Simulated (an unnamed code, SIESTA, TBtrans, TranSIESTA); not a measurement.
# 3 layers of BaO(001) between Ca(100) leads (relaxed at zero bias, lead layers held): electron transport, part 4 of 6

Which level of theory is enough for the transmission of 3 layers of BaO(001) between Ca(100) leads (relaxed at zero bias, lead layers held)? The current runs along the third cell vector; the first and last atoms are layers of the leads.

SIESTA 5.4.2, the unnamed code, TranSIESTA 5.4.2 and TBtrans 5.4.2; PBE, numerical atomic orbitals (DZP), PseudoDojo norm-conserving files converted to PSML; other levels are named step by step (the session's first sound run).

So far, transmission at the Fermi level: step 3 (the same cell by plane waves) 0.0726.

## 6. T(E) at 0 V, case PBE, DZP

This step: PBE, numerical atomic orbitals (DZP), PseudoDojo norm-conserving files converted to PSML; open system by non-equilibrium Green functions (TBtrans 5.4.2).

With the Hamiltonian fixed, the transmission follows on an energy grid along the real axis; no further self-consistency is needed.

Input file TBT.fdf:

```
TS.Voltage 0 eV
%block TBT.k
  14 0 0 0.0
  0 14 0 0.0
  0 0 1 0.0
%endblock TBT.k
%block TBT.Contour.line
  from -1.02 eV to 1.02 eV
  delta 0.04 eV
  method mid-rule
%endblock TBT.Contour.line
TBT.T.Bulk true
TBT.DOS.Gf true
TBT.T.Eig 0
TBT.Elecs.Eta 0.0001 eV
%include DEV.fdf
```

Command:

```bash
$ OMP_NUM_THREADS=1 mpirun -n 4 tbtrans TBT.fdf > dzp.tbt0.out
```

What it wrote:

```text
[set-up: chosen lines alone; mixer, timer, moment and ruler lines and repeats of a warning are left out throughout]
                           *  WELCOME TO TBtrans  *
reinit: Reading from file TBT.fdf
reinit: System Label: DEV
tbt: Number of transport k-points = 100
tbt: Electronic temperature (reference)             =  300.0000 K
tbt: No applied bias
tbt:           >> Electrodes <<
tbt: >> Left
tbt:   Chemical shift                               =    0.000000 eV
tbt:   Electronic temperature                       =  300.000000 K
tbt:   Electrode self-energy imaginary Eta          =  0.1000E-03 eV
tbt: >> Right
tbt:   Chemical shift                               =    0.000000 eV
tbt:   Electronic temperature                       =  300.000000 K
tbt:   Electrode self-energy imaginary Eta          =  0.1000E-03 eV
ts:              >> TBtrans contour <<
 Left principal cell is perfect!
 Right principal cell is perfect!
Region (11): [A]-device
  [ 5 -- 15 ]
  [ 1 -- 4 ]
  [ 16 -- 19 ]
  [ 12 -- 15 ]
Region (3): [TRI] device region
tbt: Estimated file size of DEV.TBT.nc: 3.625 MB
[...]
Currents (ensure entire Fermi function window):
Left -> Right, V [V] / I [A]:  0.00000     V /  0.00000     A
Left -> Right, V [V] / P [W]:  0.00000     V /  0.00000     W
```

This step gave:

```
transmission at the Fermi level : 0.01188
open channels of the lead       : 1.331
conductance                     : 0.01178 G₀
conductance per area            : 5.99e12 S/m²
```

One spin. The transmission by energy, zero at the Fermi level:

energy (eV), transmission and a bar:
```
   -1.000     0.0095 #####
   -0.920     0.0095 #####
   -0.800     0.0092 ####
   -0.720     0.0095 #####
   -0.600     0.0094 #####
   -0.520     0.0098 #####
   -0.440     0.0091 ####
   -0.320     0.0092 ####
   -0.240     0.0100 #####
   -0.160     0.0105 #####
   -0.040     0.0115 ######
    0.000     0.0119 ######
    0.040     0.0121 #######
    0.080     0.0123 #######
    0.160     0.0101 #####
    0.240     0.0059 ##
    0.320     0.0040 #
    0.440     0.0029 
    0.520     0.0051 ##
    0.600     0.0090 ####
    0.720     0.0202 ############
    0.800     0.0269 #################
    0.920     0.0382 #########################
    1.000     0.0455 ##############################
```

At the mean Fermi level; k in fractions of b1, b2. Transmission by k, the first 40 of 100 rows:

```
      k1       k2    weight         t
 -0.4286        0    0.0102  0.003844
 -0.3571        0    0.0102  0.005249
 -0.2857        0    0.0102  0.008237
 -0.2143        0    0.0102   0.01591
 -0.1429        0    0.0102   0.04367
-0.07143        0    0.0102    0.1238
       0        0  0.005102    0.2004
     0.5        0  0.005102   0.00311
 -0.4286  0.07143    0.0102  0.003593
 -0.3571  0.07143    0.0102  0.005058
 -0.2857  0.07143    0.0102  0.007413
 -0.2143  0.07143    0.0102   0.01414
 -0.1429  0.07143    0.0102   0.03531
-0.07143  0.07143    0.0102   0.08459
       0  0.07143    0.0102    0.1238
 0.07143  0.07143    0.0102   0.08459
  0.1429  0.07143    0.0102   0.03531
  0.2143  0.07143    0.0102   0.01414
  0.2857  0.07143    0.0102  0.007413
  0.3571  0.07143    0.0102  0.005058
  0.4286  0.07143    0.0102  0.003593
     0.5  0.07143    0.0102  0.002825
 -0.4286   0.1429    0.0102  0.002792
 -0.3571   0.1429    0.0102  0.005094
 -0.2857   0.1429    0.0102  0.006227
 -0.2143   0.1429    0.0102   0.01068
 -0.1429   0.1429    0.0102   0.02058
-0.07143   0.1429    0.0102   0.03531
       0   0.1429    0.0102   0.04367
 0.07143   0.1429    0.0102   0.03531
  0.1429   0.1429    0.0102   0.02058
  0.2143   0.1429    0.0102   0.01068
  0.2857   0.1429    0.0102  0.006227
  0.3571   0.1429    0.0102  0.005094
  0.4286   0.1429    0.0102  0.002792
     0.5   0.1429    0.0102  0.001851
 -0.4286   0.2143    0.0102  0.001828
 -0.3571   0.2143    0.0102  2.24e-10
 -0.2857   0.2143    0.0102  0.005392
 -0.2143   0.2143    0.0102  0.007553
```

Mulliken DOS an atom, one spin over height of the atomic layer and energy from the Fermi level.

Ten even steps from '_' (0.007 states/eV) to '@' (0.438 states/eV), each cell a mean:
```
**%%______##++%%
##@@______%%++##
**%%______##++**
##@@______##**##
%%@@______@@##%%
##@@______@@%%%%
==**______**==**
++##______**==++
**##______##****
**##______%%%%%%
**##______**++**
**##______**++**
**##______######
**##______@@@@@@
++**______##**##
++**______****##
**##______######
++**______##%%##
**##______**++++
**##______**++++
**##______####**
++**______****++
```
Columns: height of the atomic layer (Å) from 12.3 to 31.2 (not evenly spaced); rows upwards: energy from the Fermi level (eV) from -1 to 1.

One spin. Open channels of the lead against energy, zero at the Fermi level:

energy (eV), open channels of the lead and a bar from the least value:
```
   -1.000       1.11 
   -0.960       1.15 ##
   -0.880       1.23 #######
   -0.840       1.23 #######
   -0.800       1.11 
   -0.720       1.23 #######
   -0.680       1.15 ##
   -0.640       1.21 ######
   -0.560       1.29 ##########
   -0.520       1.29 ##########
   -0.440       1.17 ###
   -0.400       1.17 ###
   -0.360       1.21 ######
   -0.280       1.21 ######
   -0.240       1.29 ##########
   -0.200       1.29 ##########
   -0.120       1.29 ##########
   -0.080       1.29 ##########
   -0.040       1.33 #############
    0.000       1.33 #############
    0.040       1.29 ##########
    0.080       1.29 ##########
    0.120       1.37 ###############
    0.200       1.30 ###########
    0.240       1.25 ########
    0.280       1.25 ########
    0.360       1.15 ###
    0.400       1.15 ###
    0.440       1.23 #######
    0.520       1.33 #############
    0.560       1.45 ####################
    0.640       1.51 #######################
    0.680       1.53 ########################
    0.720       1.53 ########################
    0.800       1.47 #####################
    0.840       1.60 ############################
    0.880       1.64 ##############################
    0.960       1.60 ############################
    1.000       1.60 ############################
```

One spin; device region. The density of states, device by energy, zero at the Fermi level; read off at these points:

```
energy (eV)  density of states, device (states/eV)
     -1.000                                   1.30
     -0.920                                   1.56
     -0.880                                   1.72
     -0.800                                   1.42
     -0.720                                   1.51
     -0.640                                   1.73
     -0.600                                   1.72
     -0.560                                   1.85
     -0.520                                   1.78
     -0.440                                   1.54
     -0.360                                   1.79
     -0.320                                   1.49
     -0.240                                   1.70
     -0.200                                   2.50
     -0.160                                   1.81
     -0.120                                   1.59
     -0.040                                   1.63
      0.000                                   1.61
      0.040                                   1.50
      0.120                                   2.07
      0.160                                   1.67
      0.240                                   1.50
      0.320                                   1.42
      0.360                                   1.26
      0.440                                   1.51
      0.520                                   2.13
      0.600                                   2.00
      0.640                                   1.97
      0.720                                   1.71
      0.800                                   1.57
      0.840                                   1.89
      0.880                                   1.88
      0.920                                   1.82
      1.000                                   1.80
```

The conductance is 0.0118 G0. By hand: With G0 = 2e²/h = 77.48 µS, G = 0.0118 × 77.48 µS = 0.913 µS, a resistance of 1.10 MΩ a cell. Per area that is a resistance of 0.167 Ω µm². The largest transmission lies at normal incidence, 0.20.

## 7. Self-consistent junction, 0 V, case basis SZP

This step: PBE, numerical atomic orbitals (SZP), PseudoDojo norm-conserving files converted to PSML; open system by non-equilibrium Green functions (TranSIESTA 5.4.2).

Changed here: basis SZP. A smaller basis is cheaper as a rule and a larger one more complete; the conductance shows what that is worth. The electrode was run again at this level first.

Input file DEV.fdf:

```
SystemLabel DEV
NumberOfAtoms 19
NumberOfSpecies 3
%block ChemicalSpeciesLabel
  1 20 Ca
  2 8 O
  3 56 Ba
%endblock ChemicalSpeciesLabel
LatticeConstant 1.0 Ang
%block LatticeVectors
  3.903229 0.000000 0.000000
  0.000000 3.903229 0.000000
  0.000000 0.000000 43.520000
%endblock LatticeVectors
AtomicCoordinatesFormat Ang
%block AtomicCoordinatesAndAtomicSpecies
  0.000000 0.000000 1.380000 1
  1.951615 1.951615 4.140000 1
  0.000000 0.000000 6.900000 1
  1.951615 1.951615 9.660000 1
  0.000000 0.000000 12.294700 1
  1.951615 1.951615 14.857357 1
  1.951615 1.951615 17.544282 2
  0.000001 0.000001 17.529028 3
  0.000001 0.000001 20.381144 2
  1.951615 1.951615 20.379304 3
  1.951615 1.951615 23.216707 2
  0.000001 0.000001 23.229315 3
  1.951615 1.951615 25.904174 1
  0.000000 0.000000 28.491319 1
  1.951615 1.951615 31.163387 1
  0.000000 0.000000 33.860000 1
  1.951615 1.951615 36.620000 1
  0.000000 0.000000 39.380000 1
  1.951615 1.951615 42.140000 1
%endblock AtomicCoordinatesAndAtomicSpecies
XC.Functional GGA
XC.Authors PBE
PAO.BasisSize SZP
PAO.EnergyShift 0.01 Ry
PAO.SplitNorm 0.15
Mesh.Cutoff 300 Ry
ElectronicTemperature 300 K
Spin non-polarized
MaxSCFIterations 200
SCF.MustConverge true
SCF.DM.Tolerance 0.002
SCF.H.Tolerance 0.03 eV
TS.SCF.DM.Tolerance 0.0001
TS.SCF.H.Tolerance 2.205e-04 Ry
SCF.Mixer.Method Pulay
SCF.Mixer.Weight 0.05
SCF.Mixer.History 10
WriteMullikenPop 1
%block kgrid.MonkhorstPack
  8 0 0 0.0
  0 8 0 0.0
  0 0 2 0.0
%endblock kgrid.MonkhorstPack
%block TS.Elecs
  Left
  Right
%endblock TS.Elecs
%block TS.Elec.Left
  HS ELEC.TSHS
  DM-init bulk
  chemical-potential Left
  semi-inf-direction -A3
  electrode-position 1
  bulk true
  Eta 0.0001 eV
  Out-of-core true
  tbt.Out-of-core false
%endblock TS.Elec.Left
%block TS.Elec.Right
  HS ELEC.TSHS
  DM-init bulk
  chemical-potential Right
  semi-inf-direction +A3
  electrode-position end -1
  bulk true
  Eta 0.0001 eV
  Out-of-core true
  tbt.Out-of-core false
%endblock TS.Elec.Right
%block TS.ChemPots
  Left
  Right
%endblock TS.ChemPots
%block TS.ChemPot.Left
  mu V/2
  contour.eq
    begin
      C-Left
      T-Left
    end
%endblock TS.ChemPot.Left
%block TS.Contour.C-Left
  part circle
  from -70.0 eV + V/2 to -10 kT + V/2
  points 40
  method g-legendre
%endblock TS.Contour.C-Left
%block TS.Contour.T-Left
  part tail
  from prev to inf
  points 10
  method g-fermi
%endblock TS.Contour.T-Left
%block TS.ChemPot.Right
  mu -V/2
  contour.eq
    begin
      C-Right
      T-Right
    end
%endblock TS.ChemPot.Right
%block TS.Contour.C-Right
  part circle
  from -70.0 eV - V/2 to -10 kT - V/2
  points 40
  method g-legendre
%endblock TS.Contour.C-Right
%block TS.Contour.T-Right
  part tail
  from prev to inf
  points 10
  method g-fermi
%endblock TS.Contour.T-Right
TS.Elecs.Neglect.Principal true
TS.Contours.Eq.Pole 2.5 eV
%block TS.Contours.nEq
  neq
%endblock TS.Contours.nEq
%block TS.Contour.nEq.neq
  part line
  from -|V|/2 - 5 kT to |V|/2 + 5 kT
  delta 0.02 eV
  method mid-rule
%endblock TS.Contour.nEq.neq
Diag.ParallelOverK true
SaveElectrostaticPotential true
DM.UseSaveDM true
SolutionMethod transiesta
TS.Voltage 0 eV
TS.SCF.dQ.Converge false
TS.Contours.nEq.Eta 0.005 eV
```

Command:

```bash
$ OMP_NUM_THREADS=1 mpirun -n 4 siesta DEV.fdf > szp.scf0.out
```

What it wrote:

```text
[...]
initatomlists: Number of atoms, orbitals, and projectors:     19   155   327
siesta: k-grid: Number of k-points = 77
ts: Voltage                                         =    0.0000 Volts
Attempting to read DM, EDM from TSDE file... Failed...
Attempting to read DM from file... Failed...
InitMesh: MESH = 48 x 48 x 480 = 1105920
[...]
iscf     Eharris(eV)        E_KS(eV)     FreeEng(eV)     dDmax    Ef(eV) dHmax(eV)
[...]
ts-scf:   15   -20866.858103   -20866.893989   -20866.893989  0.000700 -3.236161  0.025775
[...]
ts-scf:   17   -20866.886182   -20866.887390   -20866.887390  0.000060 -3.236161  0.003453
ts-q:    97.590    39.536     0.439    39.536     0.450  0.148E-01
ts-scf:   18   -20866.885286   -20866.886350   -20866.886350  0.000023 -3.236161  0.002111
[...]
SCF Convergence by DM+H criterion
max |DM_out - DM_in|         :     0.0000230647
max |H_out - H_in|      (eV) :     0.0021105244
     Q(TS) - Q(dev)          :     0.0147743785
SCF cycle converged after 18 iterations
Total charge                  [Q]  :    178.01477
Excess charge                [dQ]  :  1.47744E-02
siesta:         Total =  -17312.946108
siesta:         Fermi =      -3.236161
Job completed
```

The open region is not held to a fixed charge; it ends 0.015 electron over neutrality, which is small. The largest force on an atom between the electrode layers and over 3 Å from them is 1.2 eV/Å.

## 8. Transmission at zero bias, case basis SZP

This step: PBE, numerical atomic orbitals (SZP), PseudoDojo norm-conserving files converted to PSML; open system by non-equilibrium Green functions (TBtrans 5.4.2).

TBT.fdf is that of step 6.

Command:

```bash
$ OMP_NUM_THREADS=1 mpirun -n 4 tbtrans TBT.fdf > szp.tbt0.out
```

What it wrote:

```text
[set-up: chosen lines alone; mixer, timer, moment and ruler lines and repeats of a warning are left out throughout]
                           *  WELCOME TO TBtrans  *
reinit: Reading from file TBT.fdf
reinit: System Label: DEV
tbt: Number of transport k-points = 100
tbt: Electronic temperature (reference)             =  300.0000 K
tbt: No applied bias
tbt:           >> Electrodes <<
tbt: >> Left
tbt:   Chemical shift                               =    0.000000 eV
tbt:   Electronic temperature                       =  300.000000 K
[...]
tbt:   Chemical shift                               =    0.000000 eV
tbt:   Electronic temperature                       =  300.000000 K
tbt:   Electrode self-energy imaginary Eta          =  0.1000E-03 eV
ts:              >> TBtrans contour <<
 Left principal cell is perfect!
 Right principal cell is perfect!
Region (11): [A]-device
  [ 5 -- 15 ]
  [ 1 -- 4 ]
  [ 16 -- 19 ]
  [ 12 -- 15 ]
Region (3): [TRI] device region
tbt: Estimated file size of DEV.TBT.nc: 3.080 MB
[...]
Currents (ensure entire Fermi function window):
Left -> Right, V [V] / I [A]:  0.00000     V /  0.00000     A
Left -> Right, V [V] / P [W]:  0.00000     V /  0.00000     W
```

One spin. The transmission by energy, zero at the Fermi level:

energy (eV), transmission and a bar:
```
   -1.000     0.0140 #########
   -0.920     0.0150 #########
   -0.800     0.0159 ##########
   -0.720     0.0160 ##########
   -0.600     0.0172 ###########
   -0.520     0.0183 ############
   -0.440     0.0194 #############
   -0.320     0.0217 ###############
   -0.240     0.0263 ##################
   -0.160     0.0283 ####################
   -0.040     0.0345 #########################
    0.000     0.0359 ##########################
    0.040     0.0386 ############################
    0.080     0.0409 ##############################
    0.160     0.0165 ###########
    0.240     0.0082 ####
    0.320     0.0051 #
    0.440     0.0032 
    0.520     0.0034 
    0.600     0.0039 
    0.720     0.0036 
    0.800     0.0034 
    0.920     0.0082 ####
    1.000     0.0144 #########
```

The conductance is 0.0360 G0, 3.1 times that of the case PBE, DZP. Per area that is a resistance of 0.0546 Ω µm².

## 9. T(E) at 0 V, case basis TZP

This step: PBE, numerical atomic orbitals (TZP), PseudoDojo norm-conserving files converted to PSML; open system by non-equilibrium Green functions (TBtrans 5.4.2).

Changed here: basis TZP. A smaller basis is cheaper as a rule and a larger one more complete; the conductance shows what that is worth. The electrode was run again at this level first. The self-consistent run for this step, of the same form as before, is left out; it ended after 37 cycles with 0.014 electron out of balance.

TBT.fdf is that of step 8.

Command:

```bash
$ OMP_NUM_THREADS=1 mpirun -n 4 tbtrans TBT.fdf > tzp.tbt0.out
```

What it wrote:

```text
[set-up: chosen lines alone; mixer, timer, moment and ruler lines and repeats of a warning are left out throughout]
                           *  WELCOME TO TBtrans  *
reinit: Reading from file TBT.fdf
reinit: System Label: DEV
tbt: Number of transport k-points = 100
tbt: Electronic temperature (reference)             =  300.0000 K
tbt: No applied bias
tbt:           >> Electrodes <<
tbt: >> Left
tbt:   Chemical shift                               =    0.000000 eV
tbt:   Electronic temperature                       =  300.000000 K
[...]
tbt:   Chemical shift                               =    0.000000 eV
tbt:   Electronic temperature                       =  300.000000 K
tbt:   Electrode self-energy imaginary Eta          =  0.1000E-03 eV
ts:              >> TBtrans contour <<
 Left principal cell is perfect!
 Right principal cell is perfect!
Region (11): [A]-device
  [ 5 -- 15 ]
  [ 1 -- 4 ]
  [ 16 -- 19 ]
  [ 12 -- 15 ]
Region (3): [TRI] device region
tbt: Estimated file size of DEV.TBT.nc: 4.170 MB
[...]
Currents (ensure entire Fermi function window):
Left -> Right, V [V] / I [A]:  0.00000     V /  0.00000     A
Left -> Right, V [V] / P [W]:  0.00000     V /  0.00000     W
```

One spin. The transmission by energy, zero at the Fermi level:

energy (eV), transmission and a bar:
```
   -1.000     0.0093 ###
   -0.920     0.0095 ###
   -0.880     0.0093 ###
   -0.800     0.0092 ###
   -0.720     0.0093 ###
   -0.640     0.0092 ###
   -0.600     0.0093 ###
   -0.520     0.0096 ###
   -0.440     0.0090 ###
   -0.360     0.0093 ###
   -0.320     0.0092 ###
   -0.240     0.0097 ###
   -0.160     0.0101 ####
   -0.120     0.0104 ####
   -0.040     0.0110 ####
    0.000     0.0113 #####
    0.040     0.0117 #####
    0.120     0.0122 #####
    0.160     0.0111 ####
    0.240     0.0063 #
    0.320     0.0046 
    0.360     0.0052 
    0.440     0.0054 #
    0.520     0.0096 ###
    0.600     0.0134 ######
    0.640     0.0163 ########
    0.720     0.0230 ############
    0.800     0.0292 #################
    0.880     0.0366 ######################
    0.920     0.0401 ########################
    1.000     0.0489 ##############################
```

The conductance is 0.0113 G0, 4.0 % under that of the case PBE, DZP. The thermopower is negative, since T(E) rises through the Fermi level. By hand: Mott's formula S = −(π²k²T/3e) d ln T/dE has the factor 7.33 µV/K × eV at 300 K; T(−0.05 eV) = 0.01088 and T(+0.05 eV) = 0.01176 give a slope of 0.777 per eV and S ≈ -5.70 µV/K, against -4.84 from the full integral. Per area that is a resistance of 0.174 Ω µm².

(Continued in part 5 of 6.)

[Logs are printed without paths, hosts, clocks, repeated set-up lines and the standing remarks that a program may print on its own settings, such as how far it seeks lower states.]

[Hosts, paths, dates, database ids (printed as entryN), source tags and the programs' standing remarks are cut or masked in the printed files.]

[The hand estimate by Mott's formula is printed only where it lies within 25 % of the full integral.]
